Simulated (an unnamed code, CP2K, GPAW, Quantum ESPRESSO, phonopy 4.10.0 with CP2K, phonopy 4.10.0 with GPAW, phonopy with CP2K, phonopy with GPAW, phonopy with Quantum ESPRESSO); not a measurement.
# MoS2 (P-6m2): zone-centre modes from displaced atoms, part 2 of 2

Wanted: relaxed cell and Γ modes of MoS2 (P-6m2), from more than one program.

Quantum ESPRESSO 7.5; DFT LDA, scalar-relativistic, plane waves, PseudoDojo norm-conserving pseudopotentials (first level; the others are named where they enter).

So far, highest optical zone-centre mode (no LO-TO term) (cm⁻¹): step 5 (from forces to phonons, Quantum ESPRESSO LDA (own cell)) 478.

### 8. Force constants by phonopy, CP2K LDA DZVP-MOLOPT-SR-GTH

Level of this step: DFT LDA, Gaussian and plane waves, DZVP-MOLOPT-SR-GTH basis, GTH pseudopotentials (phonopy 4.10.0 with CP2K).

phonons.py reads:

```python
import numpy as np
import phonopy

ph = phonopy.load('phonopy_disp.yaml', produce_fc=False, is_nac=False)
f = np.load('forces.npy')
ph.forces = f - f.mean(axis=1, keepdims=True)
ph.produce_force_constants()
ph.symmetrize_force_constants()
ph.run_qpoints([[0, 0, 0]])
print('THz', np.round(ph.qpoints.frequencies[0], 3))
ph.set_irreps([0, 0, 0], degeneracy_tolerance=0.05)
ph.show_irreps()
```

On the command line:

```sh
> python phonons.py
```

Log:

```text
THz [-0.    -0.     0.     8.722  8.722 11.809 11.809 12.472 14.377]

-------------------------------
  Irreducible representations
-------------------------------
q-point: [0. 0. 0.]
Point group: -6m2
Point group at q-point: -6m2

Original rotation matrices:

     1         2         3         4         5         6
 --------  --------  --------  --------  --------  --------
  1  0  0  -1  1  0   0 -1  0   1  0  0  -1  1  0   0 -1  0
  0  1  0  -1  0  0   1 -1  0   0  1  0  -1  0  0   1 -1  0
  0  0  1   0  0 -1   0  0  1   0  0 -1   0  0  1   0  0 -1

     7         8         9        10        11        12
 --------  --------  --------  --------  --------  --------
  0 -1  0   1  0  0  -1  1  0   0 -1  0   1  0  0  -1  1  0
 -1  0  0   1 -1  0   0  1  0  -1  0  0   1 -1  0   0  1  0
  0  0 -1   0  0  1   0  0 -1   0  0  1   0  0 -1   0  0  1

Transformation matrix:

 1.000  0.000  0.000
 0.000  1.000  0.000
 0.000  0.000  1.000

Rotation matrices after transformation matrix:

     E        S3        C3        sgh       C3        S3
 --------  --------  --------  --------  --------  --------
  1  0  0  -1  1  0   0 -1  0   1  0  0  -1  1  0   0 -1  0
  0  1  0  -1  0  0   1 -1  0   0  1  0  -1  0  0   1 -1  0
  0  0  1   0  0 -1   0  0  1   0  0 -1   0  0  1   0  0 -1

    C'2       sgv       C'2       sgv       C'2       sgv
 --------  --------  --------  --------  --------  --------
  0 -1  0   1  0  0  -1  1  0   0 -1  0   1  0  0  -1  1  0
 -1  0  0   1 -1  0   0  1  0  -1  0  0   1 -1  0   0  1  0
  0  0 -1   0  0  1   0  0 -1   0  0  1   0  0 -1   0  0  1

Character table:

  1 (  -0.000): Not found. Try adjusting tolerance value in IRREPS.
    ( 3,   0.0) ( 2, 180.0) ( 0,   0.0) ( 1,   0.0) ( 0,   0.0) ( 2, 180.0)
    ( 1, 180.0) ( 1,   0.0) ( 1, 180.0) ( 1,   0.0) ( 1, 180.0) ( 1,   0.0)

  4 (   8.722): E''
    ( 2,   0.0) ( 1,   0.0) ( 1, 180.0) ( 2, 180.0) ( 1, 180.0) ( 1,   0.0)
    ( 0,   0.0) ( 0,   0.0) ( 0,   0.0) ( 0,   0.0) ( 0,   0.0) ( 0,   0.0)

  6 (  11.809): E'
    ( 2,   0.0) ( 1, 180.0) ( 1, 180.0) ( 2,   0.0) ( 1, 180.0) ( 1, 180.0)
    ( 0,   0.0) ( 0,   0.0) ( 0,   0.0) ( 0,   0.0) ( 0,   0.0) ( 0,   0.0)

  8 (  12.472): A1'
    ( 1,   0.0) ( 1,   0.0) ( 1,   0.0) ( 1,   0.0) ( 1,   0.0) ( 1,   0.0)
    ( 1,   0.0) ( 1,   0.0) ( 1,   0.0) ( 1,   0.0) ( 1,   0.0) ( 1,   0.0)

  9 (  14.377): A2''
    ( 1,   0.0) ( 1, 180.0) ( 1,   0.0) ( 1, 180.0) ( 1,   0.0) ( 1, 180.0)
    ( 1, 180.0) ( 1,   0.0) ( 1, 180.0) ( 1,   0.0) ( 1, 180.0) ( 1,   0.0)
```

Worked out from the results:

| Quantity | Value |
| --- | --- |
| highest optical zone-centre mode (no LO-TO term) | 479.6 cm⁻¹ |
| lowest optical zone-centre mode | 290.9 cm⁻¹ |

No LO-TO term; unit eigenvectors of the mass-weighted matrix. Modes at Γ, with each element's share of the kinetic energy:

```csv
mode,frequency (cm⁻¹),Mo %,S %
1,0.0,60,40
2,0.0,60,40
3,0.0,60,40
4,290.9,0,100
5,290.9,0,100
6,393.9,40,60
7,393.9,40,60
8,416.0,0,100
9,479.6,40,60
```

The highest optical mode goes from 478.0 cm⁻¹ in the first level to 479.6 cm⁻¹ in the same cell.

### 9. The two compared: Quantum ESPRESSO LDA PseudoDojo 72 (own cell) and CP2K LDA DZVP-MOLOPT-SR-GTH 800

Modes are matched by rank at each shared wavevector, so modes of unlike symmetry can be paired where their order differs.

Numbers from this step:

```yaml
root_mean_square_difference: 2.02 cm⁻¹
largest_difference: 4.27 cm⁻¹
```

Mode numbers are those of the first run; the acoustic modes at Γ are left out. Frequencies side by side, by row:

| q (reciprocal lattice) | mode | Quantum ESPRESSO LDA PseudoDojo 72 (own cell) (cm⁻¹) | CP2K LDA DZVP-MOLOPT-SR-GTH 800 (cm⁻¹) |
| --- | --- | --- | --- |
| 0 0 0 | 4 | 290.2 | 290.9 |
| 0 0 0 | 5 | 290.2 | 290.9 |
| 0 0 0 | 6 | 392.8 | 393.9 |
| 0 0 0 | 7 | 392.8 | 393.9 |
| 0 0 0 | 8 | 411.7 | 416 |
| 0 0 0 | 9 | 478 | 479.6 |

The largest difference on the solved modes is 4.3 cm⁻¹, 0.89 % of the first level's highest frequency, between 412 and 416 cm⁻¹ as paired by rank.

### 10. Relaxing the atoms, GPAW LDA dzp

The cell is kept, and the atoms are brought to rest at this level, so that the force constants belong to its own geometry. Atomic orbitals (dzp) on a grid make a smaller and less complete basis than plane waves.

This step: DFT LDA, scalar-relativistic, numerical atomic orbitals (dzp), GPAW PAW setups (GPAW 26.7.0).

relax.py reads:

```python
import os
import numpy as np
from ase.io import read, write
from gpaw import GPAW, FermiDirac
from ase.constraints import FixSymmetry
from ase.optimize import BFGS

def calculator(label):
    return GPAW(mode='lcao', basis='dzp', h=0.14, xc='LDA', kpts={'size': (9, 9, 1), 'gamma': True},
                occupations=FermiDirac(0.01), convergence={'density': 1e-7}, maxiter=200, txt=label + '.txt')

atoms = read('POSCAR')
atoms.set_constraint(FixSymmetry(atoms, symprec=1e-3))
atoms.calc = calculator('relax')
opt = BFGS(atoms, trajectory='relax.traj')
if not opt.run(fmax=0.002, steps=80):
    raise RuntimeError('relaxation not converged')
print('cell', atoms.cell.cellpar().round(4), 'volume per atom', round(atoms.get_volume() / len(atoms), 4))
```

POSCAR reads:

```
Mo S 
 1.0000000000000000
     3.1206206989748706    0.0000000000000000    0.0000000000000000
    -1.5603103744874345    2.7025367864540324    0.0000000000000000
     0.0000000000000000    0.0000000000000000   20.0000000000000000
 Mo  S  
   1   2
Direct
  0.3333333333333334  0.6666666666666666  0.5000000000000000
  0.6666666666666666  0.3333333333333334  0.5776541000000001
  0.6666666666666666  0.3333333333333334  0.4223459000000001
```

On the command line:

```sh
> mpirun -n 2 gpaw python relax.py
```

Log:

```text
[clock times left out]
Step          Energy          fmax
BFGS:    0      -23.608932        0.422308
BFGS:    1      -23.613237        0.291404
BFGS:    2      -23.617141        0.003280
BFGS:    3      -23.617142        0.000025
cell [  3.1206   3.1206  20.      90.      90.     120.    ] volume per atom 56.2239
cell [  3.1206   3.1206  20.      90.      90.     120.    ] volume per atom 56.2239
```

Step by step:

```
step  energy less that of the first step (eV)  largest force (eV/Å)
   1                                   0.0000                0.4223
   2                                  -0.0043                0.2914
   3                                  -0.0082                0.0033
   4                                  -0.0082                0.0000
```

The atoms that moved most (Å):

```
atom     dx     dy      dz  length
  S2  0.000  0.000   0.020   0.020
  S3  0.000  0.000  -0.020   0.020
```

Final coordinates:

```cif
data_structure
_symmetry_space_group_name_H-M 'P 1'
_symmetry_Int_Tables_number 1
_cell_length_a 3.1206
_cell_length_b 3.1206
_cell_length_c 20.0000
_cell_angle_alpha 90.000
_cell_angle_beta 90.000
_cell_angle_gamma 120.000
_cell_volume 168.67
loop_
_atom_site_label
_atom_site_type_symbol
_atom_site_fract_x
_atom_site_fract_y
_atom_site_fract_z
_atom_site_occupancy
Mo1 Mo 0.33333 0.66667 0.50000 1
S2 S 0.66667 0.33333 0.57863 1
S3 S 0.66667 0.33333 0.42137 1
```

The free energy falls by 2.7 meV an atom, and the optimiser's largest gradient ends at 2.5e-5 eV/Å.

### 11. Forces on displaced atoms, GPAW LDA dzp

In this tall cell the chosen directions point almost along c, so the in-plane shifts are only some thousandths of an Å and the in-plane and shear modes carry more noise.

forces.py reads:

```python
import os
import numpy as np
from ase.io import read, write
from gpaw import GPAW, FermiDirac
from glob import glob
from ase.parallel import parprint, world

def calculator(label):
    return GPAW(mode='lcao', basis='dzp', h=0.14, xc='LDA', kpts={'size': (9, 9, 1), 'gamma': True},
                occupations=FermiDirac(0.01), convergence={'density': 1e-7}, maxiter=200, txt=label + '.txt')

forces = []
for name in sorted(glob('POSCAR-*')):
    atoms = read(name, format='vasp')
    atoms.calc = calculator(name.replace('POSCAR', 'disp'))
    forces.append(atoms.get_forces())
    parprint(name, 'energy', round(atoms.get_potential_energy(), 6), 'eV  largest force', round(float(abs(forces[-1]).max()), 5), 'eV/A', flush=True)
if world.rank == 0:
    np.save('forces.npy', np.array(forces))
```

POSCAR reads:

```
Mo S 
 1.0000000000000000
     3.1206206989748706    0.0000000000000000    0.0000000000000000
    -1.5603103244874350    2.7025368153215457    0.0000000000000000
     0.0000000000000000    0.0000000000000000   20.0000000000000000
 Mo  S  
   1   2
Direct
  0.3333333333333333  0.6666666666666666  0.5000000000000000
  0.6666666666666666  0.3333333333333333  0.5786349000000000
  0.6666666666666666  0.3333333333333333  0.4213651000000000
```

displace.py reads:

```python
import phonopy
from phonopy.interface.calculator import read_crystal_structure, write_supercells_with_displacements

cell, info = read_crystal_structure('POSCAR', interface_mode='vasp')
ph = phonopy.Phonopy(cell, supercell_matrix=[1, 1, 1], primitive_matrix='P')
ph.generate_displacements(distance=0.02)
write_supercells_with_displacements('vasp', ph.supercell, ph.supercells_with_displacements)
ph.save('phonopy_disp.yaml')
print(len(ph.supercells_with_displacements), 'displaced supercells of', len(ph.supercell), 'atoms')
```

On the command line:

```sh
> python displace.py
> mpirun -n 2 gpaw python forces.py
```

Log:

```text
POSCAR-001 energy -23.61079 eV  largest force 0.63529 eV/A
POSCAR-002 energy -23.613473 eV  largest force 0.34932 eV/A
POSCAR-003 energy -23.613286 eV  largest force 0.38647 eV/A
```

Worked out from the results:

```
net force left over, by displaced cell : 0.00628, 0.00367, 0.02187 eV/Å
```

The largest force components lie between 0.35 and 0.64 eV/Å.

### 12. Force constants by phonopy, GPAW LDA dzp

phonons.py is that of step 8.

On the command line:

```sh
> python phonons.py
```

Log:

```text
THz [-0.     0.     0.     8.847  8.847 11.79  11.79  12.472 14.365]

-------------------------------
  Irreducible representations
-------------------------------
q-point: [0. 0. 0.]
Point group: -6m2
Point group at q-point: -6m2

Original rotation matrices:

     1         2         3         4         5         6
 --------  --------  --------  --------  --------  --------
  1  0  0  -1  1  0   0 -1  0   1  0  0  -1  1  0   0 -1  0
  0  1  0  -1  0  0   1 -1  0   0  1  0  -1  0  0   1 -1  0
  0  0  1   0  0 -1   0  0  1   0  0 -1   0  0  1   0  0 -1

     7         8         9        10        11        12
 --------  --------  --------  --------  --------  --------
[...]
Transformation matrix:

 1.000  0.000  0.000
 0.000  1.000  0.000
 0.000  0.000  1.000

Rotation matrices after transformation matrix:

     E        S3        C3        sgh       C3        S3
 --------  --------  --------  --------  --------  --------
[...]
C'2       sgv       C'2       sgv       C'2       sgv
 --------  --------  --------  --------  --------  --------
[...]
-1  0  0   1 -1  0   0  1  0  -1  0  0   1 -1  0   0  1  0
  0  0 -1   0  0  1   0  0 -1   0  0  1   0  0 -1   0  0  1

Character table:

  1 (  -0.000): Not found. Try adjusting tolerance value in IRREPS.
    ( 3,   0.0) ( 2, 180.0) ( 0,   0.0) ( 1,   0.0) ( 0,   0.0) ( 2, 180.0)
    ( 1, 180.0) ( 1,   0.0) ( 1, 180.0) ( 1,   0.0) ( 1, 180.0) ( 1,   0.0)

  4 (   8.847): E''
    ( 2,   0.0) ( 1,   0.0) ( 1, 180.0) ( 2, 180.0) ( 1, 180.0) ( 1,   0.0)
[...]
6 (  11.790): E'
[...]
8 (  12.472): A1'
[...]
9 (  14.365): A2''
    ( 1,   0.0) ( 1, 180.0) ( 1,   0.0) ( 1, 180.0) ( 1,   0.0) ( 1, 180.0)
    ( 1, 180.0) ( 1,   0.0) ( 1, 180.0) ( 1,   0.0) ( 1, 180.0) ( 1,   0.0)
```

Worked out from the results:

| Item | Value |
| --- | --- |
| highest optical zone-centre mode (no LO-TO term) | 479.2 cm⁻¹ |
| lowest optical zone-centre mode | 295.1 cm⁻¹ |

No LO-TO term; unit eigenvectors of the mass-weighted matrix. Modes at Γ, with each element's share of the kinetic energy:

```csv
mode,frequency (cm⁻¹),Mo %,S %
1,0.0,60,40
2,0.0,60,40
3,0.0,60,40
4,295.1,0,100
5,295.1,0,100
6,393.3,40,60
7,393.3,40,60
8,416.0,0,100
9,479.2,40,60
```

The highest optical mode goes from 478.0 cm⁻¹ in the first level to 479.2 cm⁻¹ in the same cell.

### 13. Side by side: Quantum ESPRESSO LDA PseudoDojo 72 (own cell) and GPAW LDA dzp

Modes are paired by rank here, not by symmetry.

Worked out from the results:

```yaml
root_mean_square_difference: 3.37 cm⁻¹
largest_difference: 4.9 cm⁻¹
```

Mode numbers are those of the first run; the acoustic modes at Γ are left out. Frequencies side by side, by row:

| q (reciprocal lattice) | mode | Quantum ESPRESSO LDA PseudoDojo 72 (own cell) (cm⁻¹) | GPAW LDA dzp (cm⁻¹) |
| --- | --- | --- | --- |
| 0 0 0 | 4 | 290.2 | 295.1 |
| 0 0 0 | 5 | 290.2 | 295.1 |
| 0 0 0 | 6 | 392.8 | 393.3 |
| 0 0 0 | 7 | 392.8 | 393.3 |
| 0 0 0 | 8 | 411.7 | 416 |
| 0 0 0 | 9 | 478 | 479.2 |

The largest difference on the solved modes is 4.9 cm⁻¹, 1.0 % of the first level's highest frequency, between 290 and 295 cm⁻¹ as paired by rank.

### 14. All levels side by side

Results are set side by side.

Optical modes at the zone centre, no LO-TO term. Levels:

| level | volume (Å³/atom) | highest (cm⁻¹) | median (cm⁻¹) | lowest optical (cm⁻¹) | imaginary modes |
| --- | --- | --- | --- | --- | --- |
| Quantum ESPRESSO LDA PseudoDojo 72 (own cell) | 56.22 | 478 | 392.8 | 290.2 | 0 |
| CP2K LDA DZVP-MOLOPT-SR-GTH 800 | 56.22 | 479.6 | 393.9 | 290.9 | 0 |
| GPAW LDA dzp | 56.22 | 479.2 | 393.3 | 295.1 | 0 |

The highest mode spans 478.0 to 479.6 cm⁻¹ over the rows.

### 15. Summary of results

```yaml
space_group_after_relaxation: P-6m2
highest_and_lowest_optical_mode_quantum_espresso_lda_pseudodojo_72_own_cell: 478 and 290 cm⁻¹
highest_and_lowest_optical_mode_cp2k_lda_dzvp_molopt_sr_gth_800: 480 and 291 cm⁻¹
highest_and_lowest_optical_mode_gpaw_lda_dzp: 479 and 295 cm⁻¹
highest_optical_zone_centre_mode_no_lo_to_term_first_level: 478.0 cm⁻¹
```

What this shows: With Quantum ESPRESSO LDA the optical modes of MoS2 at the zone centre run from 290 to 478 cm⁻¹, so it is stable at Γ. In the first level's cell, CP2K LDA DZVP-MOLOPT-SR-GTH 800 misses Quantum ESPRESSO LDA PseudoDojo 72 by 0.42 %, and GPAW LDA dzp, the farthest, misses it by 0.71 % of its highest frequency (root mean square). CP2K LDA DZVP-MOLOPT-SR-GTH 800 and GPAW LDA dzp stand 0.51 % apart by the same measure. Where modes are paired by rank, a crossing of modes can hide larger changes than these shares show. No row of the table has an imaginary mode at the zone centre; other wavevectors were not solved. These are harmonic frequencies at zero temperature: anharmonic shifts and linewidths and thermal expansion are left out. The sheet is repeated along c with vacuum between and no cut of the Coulomb interaction. The unnamed code's run uses PAW files made for PBE under another functional. The sheet was typed on a prototype.

[Host names and launcher messages were left out of these logs when they were recorded.]

[Logs are printed without paths, hosts, clocks, repeated set-up lines and the standing remarks that a program may print on its own settings, such as how far it seeks lower states.]

[Hosts, paths, dates, database ids (printed as entryN), source tags and the programs' standing remarks are cut or masked in the printed files.]
